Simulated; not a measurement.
# Simulated STM of Au(511), part 3 of 3

Aim: Tersoff-Hamann images and vacuum spectra of Au(511).

Plane-wave DFT, PBE-D3(BJ), built-in PAW (the session's first sound run).

So far, work function, upper face (eV): step 2 (relaxation) 5.07; step 3 (images and spectra) 5.07.

### 4. The same run with other settings

Level of this step: plane-wave DFT, PBE-D3(BJ), built-in PAW; Tersoff-Hamann images.

A run with a changed input: it repeats the earlier run that gave the images with kpoints.mp_grid.grid from [22, 8, 1] to [5, 2, 1]; its output block differs too.

Input file input.yaml:

```yaml
crystal:
  lattice:
    - [2.88499567, -1.0e-09, 0.0]
    - [-1.4424978325, 7.4954386105, 0.0]
    - [0.0, 0.0, 24.851963661]
  atoms:
    - { symbol: Au, position: [0.555555555, 0.11111111, 0.3420252869] }
    - { symbol: Au, position: [0.74074074, 0.48148148, 0.3736202295] }
    - { symbol: Au, position: [0.925925925, 0.85185185, 0.4052151721] }
    - { symbol: Au, position: [0.110864709, 0.2222265361, 0.4384949278] }
    - { symbol: Au, position: [0.2973702737, 0.5960864937, 0.4694753559] }
    - { symbol: Au, position: [0.4829368954, 0.9676995785, 0.5040804273] }
    - { symbol: Au, position: [0.6650683534, 0.331176977, 0.5352340398] }
    - { symbol: Au, position: [0.8515776776, 0.7058858907, 0.5645450373] }
    - { symbol: Au, position: [0.0416703514, 0.0875169435, 0.6057774711] }
    - { symbol: Au, position: [0.2236023605, 0.4483487078, 0.631401777] }
    - { symbol: Au, position: [0.4042088785, 0.8129315509, 0.6585125212] }
kpoints:
  mp_grid: { grid: [5, 2, 1] }
hamiltonian:
  xc: pbe
  dispersion: d3bj
scf:
  occupations: { method: fermi_dirac, width: 0.05 }
  convergence: { dr2_threshold: 1.0e-09 }
  n_extra_bands: 23
efield:
  axis: 3
  dipole_correction: true
  ramp_position: 0.97
  ramp_width: 0.06
output:
  band_densities: [{ e_range: [-1.0, 0] }, { e_range: [0, 1.0] }]
  write_potential: true
  write_density: true
  volumetric_format: npy
```

Launch:

```sh
> dft run input.yaml --threads 4 --pin off --max-ram 6144MiB --backend cpu --events-out ev --progress --plain --runs-dir out
```

Numbers of over 12 decimals in the logs are rounded to 6 here.

The program printed:

```text
[...]
Crystal: 11 atoms, lattice volume = 537.407 Å³
Basis set: ecut = 420 eV, 10483 PW (Γ)
Bands: 128, of which v1, the nominal top of the filled ones, is band 105 counted from 1 (104 counted from 0)
Symmetry: 1 space group operations
[...]
k-points: 6 of 10 (time reversal used)
[...]
SCF iter   1: F=—  HF=-144645.560078 eV  |F-HF|=—  |Δ(HF+E_count)|=         —  Δρ=3.16e-3  dr2=4.24e-1  ethr=1.77e-3  p=-0.002 e·Å  D=-6.61e-4 V/Å  ΔV_dip=0.02 eV  dr2_dipole=4.69e-4  V_vac-E_F(+/−)=4.76/4.74 eV  ⟨swp⟩=7.2  Hψ=3165  notcnv=0  defer=40
[...]
SCF iter  13: F=-144645.546384 eV  HF=-144645.546384 eV  |F-HF|=1.46e-10  |Δ(HF+E_count)|=  6.69e-10  Δρ=1.80e-7  dr2=7.23e-10  ethr=1.00e-12  p=-0.003 e·Å  D=-1.16e-3 V/Å  ΔV_dip=0.03 eV  dr2_dipole=2.89e-10  V_vac-E_F(+/−)=5.04/5.02 eV  ⟨swp⟩=14.2  Hψ=3296  notcnv=0
SCF 1 converged in 13 iterations: F = -144645.546384 eV  dr2 = 7.23e-10
[...]
SCF converged after 13 iterations
Free energy (F): -144645.546384 eV
[...]
Internal energy: -144645.498316 eV  (E = F + TS)
E sigma→0 (E₀):  -144645.522350 eV
Entropy (-TS):   -0.048068 eV (-4.370 meV/atom)
Fermi energy:    3.848311 eV
Dipole field:    D = -0.001173 V/Å  (p = -0.003484 e·Å, saw-weighted, corrected)
Work function:   Φ+ = 5.0445 eV   Φ− = 5.0153 eV
[...]
--- Band table (eV; the first three rows and the last of 6) ---
  k-point 0: bands = [... 101 lower, 2.1429, 2.1768, 2.2460, 2.6163, 2.7562, 2.8592, 3.9424, 4.1613, ... 19 higher]
  k-point 1: bands = [... 101 lower, 2.1236, 2.1428, 2.1849, 2.2983, 3.5107, 3.8876, 4.2592, 5.1815, ... 19 higher]
  k-point 2: bands = [... 101 lower, 2.1856, 2.2745, 2.9082, 3.0898, 3.7978, 4.0677, 4.7242, 5.7748, ... 19 higher]
  k-point 5: bands = [... 101 lower, 2.8761, 3.8047, 4.3574, 5.4463, 5.8421, 5.9753, 6.5325, 7.0628, ... 19 higher]
--- Band densities, each state counted as filled ---
  window                                       electrons  max residual (eV)  cut levels
  e_range: [-1, 0]                              3.200000             1.3e-6           0
  e_range: [0, 1]                               3.200000             8.5e-5           0
```

Elapsed: 16 s, on 4 threads of Arm Neoverse V2, shared host; peak memory 1.6 GiB; 64 s of CPU time.

```
                                  quantity   this run  earlier run  difference
            work function, upper face (eV)      5.044        5.067      -0.023
            work function, lower face (eV)      5.015        5.038      -0.023
             dipole along the normal (e·Å)  -0.003484    -0.003439     -4.5e-5
              decay constant at -1 V (Å⁻¹)      1.254        1.241       0.013
corrugation at -1 V, setpoint from 3 Å (Å)      1.039       0.8959        0.14
              decay constant at +1 V (Å⁻¹)      1.179        1.167       0.012
corrugation at +1 V, setpoint from 3 Å (Å)     0.8326       0.9947       -0.16
```

What moves beyond 0.01 in its unit (for the dipole 0.5 % and 5e-5 e·Å, for corrugations under 0.1 Å a tenth of their size): corrugation at +1 V, setpoint from 3 Å (-0.162 Å), corrugation at -1 V, setpoint from 3 Å (+0.143 Å), work function, lower face (-0.0229 eV), work function, upper face (-0.0225 eV) and decay constant at -1 V (+0.0128 Å⁻¹), among others.

The change shows in the results, which are not taken further.

### 5. Varying the input

This step: plane-wave DFT, PBE-D3(BJ), built-in PAW; Tersoff-Hamann images, but for the change named below.

Another changed input: it repeats the earlier run that gave the images with hamiltonian.xc from pbe to revpbe, scf.occupations.width from 0.05 removed and scf.occupations.method from fermi_dirac to tetrahedron_uncorrected; its output block differs too.

Changes to input.yaml since step 4:

```diff
@@ -18,8 +18,8 @@
 kpoints:
-  mp_grid: { grid: [5, 2, 1] }
+  mp_grid: { grid: [22, 8, 1] }
 hamiltonian:
-  xc: pbe
+  xc: revpbe
   dispersion: d3bj
 scf:
-  occupations: { method: fermi_dirac, width: 0.05 }
+  occupations: { method: tetrahedron_uncorrected }
   convergence: { dr2_threshold: 1.0e-09 }
```

The program printed:

```text
[...]
Crystal: 11 atoms, lattice volume = 537.407 Å³
Basis set: ecut = 420 eV, 10483 PW (Γ)
Bands: 128, of which v1, the nominal top of the filled ones, is band 105 counted from 1 (104 counted from 0)
Symmetry: 1 space group operations
[...]
k-points: 90 of 176 (time reversal used)
[...]
SCF iter   1: F=—  HF=-144761.436210 eV  |F-HF|=—  |Δ(HF+E_count)|=         —  Δρ=2.82e-3  dr2=3.64e-1  ethr=1.77e-3  p=-0.002 e·Å  D=-6.61e-4 V/Å  ΔV_dip=0.02 eV  dr2_dipole=3.63e-4  V_vac-E_F(+/−)=4.64/4.62 eV  ⟨swp⟩=7.6  Hψ=48557  notcnv=0  defer=378
[...]
SCF iter  19: F=-144761.430864 eV  HF=-144761.430864 eV  |F-HF|=4.66e-10  |Δ(HF+E_count)|=  1.75e-10  Δρ=6.94e-8  dr2=4.55e-11  ethr=1.00e-12  p=-0.003 e·Å  D=-1.10e-3 V/Å  ΔV_dip=0.03 eV  dr2_dipole=4.31e-13  V_vac-E_F(+/−)=4.91/4.88 eV  ⟨swp⟩=1.0  Hψ=22485  notcnv=0
SCF 1 converged in 19 iterations: F = -144761.430864 eV  dr2 = 4.55e-11
[...]
WARN: The input density's exchange-correlation potential varies sharply where the density is thin. Do not read a vacuum level from v_tot or v_xc, or from such a field of the output density. On a cell that repeats whose density bears no net charge and no dipole along the vacuum's axis use v_es (v_loc + v_h of the components); under efield.dipole_correction with no amplitude use v_es + v_field, which holds any external [...]
SCF converged after 19 iterations
Stability not checked: this state was not tested for a lower state beside it, because the mixer in use, unlike msr1, does not test its closes by its own steps (another_mixer; see scf.mixing.algorithm and scf.lower_state_search)
an eigenvalue changed by more than its tolerance at an iteration that met the thresholds in force, so the SCF went on 1 time: the last check found none over its tolerance
Free energy (F): -144761.430864 eV
[...]
Internal energy: -144761.430864 eV  (E = F + TS)
E sigma→0 (E₀):  -144761.430864 eV
Fermi energy:    3.970445 eV
Dipole field:    D = -0.001099 V/Å  (p = -0.003263 e·Å, saw-weighted, corrected)
Work function:   Φ+ = 4.9104 eV   Φ− = 4.8831 eV
[...]
--- Band table (eV; the first three rows and the last of 90) ---
  k-point 0: bands = [... 101 lower, 2.2258, 2.2399, 2.3046, 2.7227, 2.8471, 2.9690, 4.0705, 4.2788, ... 19 higher]
  k-point 1: bands = [... 101 lower, 2.2136, 2.2241, 2.3261, 2.4211, 2.8784, 3.4118, 3.6950, 4.8773, ... 19 higher]
  k-point 2: bands = [... 101 lower, 2.1770, 2.2090, 2.3484, 2.5672, 2.9493, 3.5356, 4.2094, 4.7786, ... 19 higher]
  k-point 89: bands = [... 101 lower, 4.3913, 4.8729, 5.0245, 5.0495, 5.6598, 6.1467, 6.3080, 6.5282, ... 19 higher]
--- Band densities, each state counted as filled ---
  window                                       electrons  max residual (eV)  cut levels
  e_range: [-1, 0]                              3.193182             1.5e-6           0
  e_range: [0, 1]                               3.477273             3.1e-6           0
```

The job ended after 4.3 min (4 threads; peak memory 4.1 GiB; 17 min of CPU time).

This step gave:

```
work function, upper face      : 4.910 eV
work function, lower face      : 4.883 eV
dipole along the normal        : -0.003263 e·Å
decay constant at -1 V         : 1.208 Å⁻¹
decay constant at +1 V         : 1.131 Å⁻¹
step between the vacuum levels : 0.02730 eV
```

Tip height over the top atom over a1 and a2. Constant current at the density 9.894e-05 e/Å^3, sample bias -1 V.

Ten even steps from '0' (2.42 Å) to '9' (3.34 Å):
```
77777888888888877777
88888889999988888888
99999999999999999998
99999999999999999999
99999999999999999999
99999999999999999999
88999999999999888888
88888888888888888888
77777888877777777777
66667777776666666666
55566666665555555555
44555555554444444444
44444444444333333333
33333333333333333333
33333333332222222222
22222222222222222222
22222222211111111112
11111111111111111111
11111110000000000001
00000000000000000000
00000000000000000000
00000000000000000000
11111111111111111111
22222222223332222222
44444444444444444444
55555555556655555555
66666677777777766666
```
Columns: a1 from 0 to 0.95; rows upwards: a2 from 0 to 0.963.

Tip height over the top atom over a1 and a2. Constant current at the density 1.591e-04 e/Å^3, sample bias +1 V.

Values in Å, 12 rows by 16 columns, each cell a mean:
```
3.16 3.17 3.18 3.19 3.20 3.21 3.22 3.22 3.22 3.22 3.21 3.20 3.19 3.17 3.17 3.16
3.28 3.28 3.29 3.31 3.32 3.32 3.33 3.33 3.33 3.32 3.31 3.30 3.29 3.28 3.27 3.27
3.28 3.29 3.30 3.31 3.32 3.33 3.33 3.33 3.32 3.32 3.31 3.30 3.28 3.28 3.27 3.28
3.20 3.21 3.22 3.23 3.23 3.24 3.24 3.23 3.23 3.22 3.20 3.19 3.18 3.18 3.18 3.19
3.03 3.04 3.05 3.06 3.06 3.06 3.06 3.06 3.04 3.03 3.02 3.01 3.01 3.01 3.01 3.02
2.87 2.88 2.88 2.89 2.89 2.89 2.89 2.88 2.87 2.85 2.84 2.84 2.83 2.84 2.84 2.85
2.73 2.74 2.75 2.75 2.75 2.75 2.74 2.73 2.72 2.71 2.70 2.69 2.70 2.70 2.71 2.72
2.60 2.61 2.61 2.61 2.61 2.60 2.59 2.58 2.57 2.56 2.55 2.55 2.55 2.56 2.57 2.59
2.44 2.44 2.45 2.45 2.44 2.43 2.42 2.41 2.39 2.39 2.38 2.39 2.39 2.40 2.42 2.43
2.40 2.40 2.40 2.40 2.40 2.39 2.39 2.38 2.38 2.38 2.38 2.38 2.38 2.39 2.39 2.39
2.61 2.61 2.61 2.62 2.63 2.63 2.64 2.65 2.65 2.65 2.65 2.64 2.64 2.63 2.62 2.62
2.92 2.92 2.93 2.94 2.95 2.96 2.97 2.98 2.98 2.98 2.97 2.96 2.95 2.94 2.93 2.92
```
Columns: a1 from 0 to 0.95; rows upwards: a2 from 0 to 0.963.

```
                                  quantity   this run  earlier run  difference
            work function, upper face (eV)      4.910        5.067       -0.16
            work function, lower face (eV)      4.883        5.038       -0.16
             dipole along the normal (e·Å)  -0.003263    -0.003439      1.8e-4
              decay constant at -1 V (Å⁻¹)      1.208        1.241      -0.033
corrugation at -1 V, setpoint from 3 Å (Å)     0.9153       0.8959       0.019
              decay constant at +1 V (Å⁻¹)      1.131        1.167      -0.036
corrugation at +1 V, setpoint from 3 Å (Å)      1.023       0.9947       0.028
```

What moves beyond 0.01 in its unit (for the dipole 0.5 % and 5e-5 e·Å, for corrugations under 0.1 Å a tenth of their size): work function, upper face (-0.157 eV), work function, lower face (-0.155 eV), decay constant at +1 V (-0.0361 Å⁻¹), dipole along the normal (+0.000176 e·Å) and decay constant at -1 V (-0.033 Å⁻¹), among others.

### 6. Outcome

```yaml
work_function: 5.07 eV
filled_states_sample_bias_minus_0p3_v_setpoint_the_mean_density_at_3_a: corrugation 0.80 Å, highest over Au
filled_states_sample_bias_minus_0p3_v_setpoint_the_mean_density_at_5_a: corrugation 0.53 Å, highest over Au
filled_states_sample_bias_minus_1_v_setpoint_the_mean_density_at_3_a: corrugation 0.90 Å, highest over Au
filled_states_sample_bias_minus_1_v_setpoint_the_mean_density_at_5_a: corrugation 0.54 Å, highest over Au
filled_states_sample_bias_minus_2_v_setpoint_the_mean_density_at_3_a: corrugation 0.95 Å, highest over Au
filled_states_sample_bias_minus_2_v_setpoint_the_mean_density_at_5_a: corrugation 0.58 Å, highest over Au
empty_states_sample_bias_plus_0p3_v_setpoint_the_mean_density_at_3_a: corrugation 0.82 Å, highest over Au
empty_states_sample_bias_plus_0p3_v_setpoint_the_mean_density_at_5_a: corrugation 0.51 Å, highest over Au
empty_states_sample_bias_plus_1_v_setpoint_the_mean_density_at_3_a: corrugation 0.99 Å, highest over Au
empty_states_sample_bias_plus_1_v_setpoint_the_mean_density_at_5_a: corrugation 0.71 Å, highest over Au
empty_states_sample_bias_plus_2_v_setpoint_the_mean_density_at_3_a: corrugation 1.1 Å, highest over Au
empty_states_sample_bias_plus_2_v_setpoint_the_mean_density_at_5_a: corrugation 0.62 Å, highest over Au
```

What this shows: The bright spots lie over Au in the filled states and over Au in the empty states, with corrugations from 0.51 to 1.1 Å. Between 3 and 5 Å the density falls as exp(−2κz) with κ from 1.05 to 1.29 Å⁻¹, so the current drops by a factor of 8.2 to 13 per ångström. On this stepped face the corrugation is mostly the profile of the step. The Tersoff-Hamann model takes an s-wave tip and leaves out forces between tip and sample. The in-plane cell was held at the value typed in, not relaxed. Spin-orbit coupling is left out, which matters for the bands of elements this heavy.

[Logs are printed without paths, hosts, clocks, repeated set-up lines and the standing remarks that a program may print on its own settings, such as how far it seeks lower states.]

[Hosts, paths, dates, database ids (printed as entryN), source tags and the programs' standing remarks are cut or masked in the printed files.]
